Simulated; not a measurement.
Records of electronic-structure calculations.

### Current across vacuum gaps: Ru(0001) / 4.75 Å vacuum / Ru(0001) and others

The cell holds 24 atoms: 24 Ru. Its edges and angles: a = 2.706 Å, b = 2.706 Å, c = 65.851 Å, α = 90.0°, β = 90.0°, γ = 120.0°. It derives from Ru. Regions: left lead, 12 atoms (12 Ru); right lead, 12 atoms (12 Ru). Vacuum lies along c.

```
method                                        : plane-wave DFT, LDA, PAW files; density and current solved under bias between two reservoirs (Landauer), atoms on ideal sites; PAW set soft_1
program                                       : unnamed code
settings of one run                           : cutoff 420 eV, 8×8×1 k-mesh, Fermi-Dirac occupations, smearing width 0.1 eV, left face Ru(0001), right face Ru(0001), gap 4.75 A, plane to plane, PAW set soft 1
cost                                          : 3 runs, 24 min in all on 4 threads of Arm Neoverse V1, shared host (the runs of this entry)
notes                                         : The program’s warnings: xc potential rough in thin density. That is far under a work function; overlap of the surface potentials can’t be assumed to explain it, and resonant states of the two faces may carry the current. On every other k-point the current at 6.5 Å differs by up to 7.4 % (at 0.6 V), a sign, though no proof, that the mesh serves.
I/V at 0.6 V, gap 3.25 Å                      : 0.3407 G0 per cell
I/V at 0.6 V, gap 4.75 Å                      : 0.1313 G0 per cell
I/V at 0.6 V, gap 6.5 Å                       : 0.008369 G0 per cell
decay constant β over all gaps                : 1.15 Å⁻¹
decay constant β between the two widest gaps  : 1.57 Å⁻¹
apparent barrier ħ²β²/8m from the widest gaps : 2.36 eV
```

Between the two widest gaps the current (at 0.6 V) falls by a factor of 4.8 per ångström (β = 1.6 Å⁻¹), an apparent barrier of 2.4 eV. The gaps are counted from plane to plane of nuclei.

[Logs are printed without paths, hosts, clocks, repeated set-up lines and the standing remarks that a program may print on its own settings, such as how far it seeks lower states.]

[Hosts, paths, dates, database ids (printed as entryN), source tags and the programs' standing remarks are cut or masked in the printed files.]
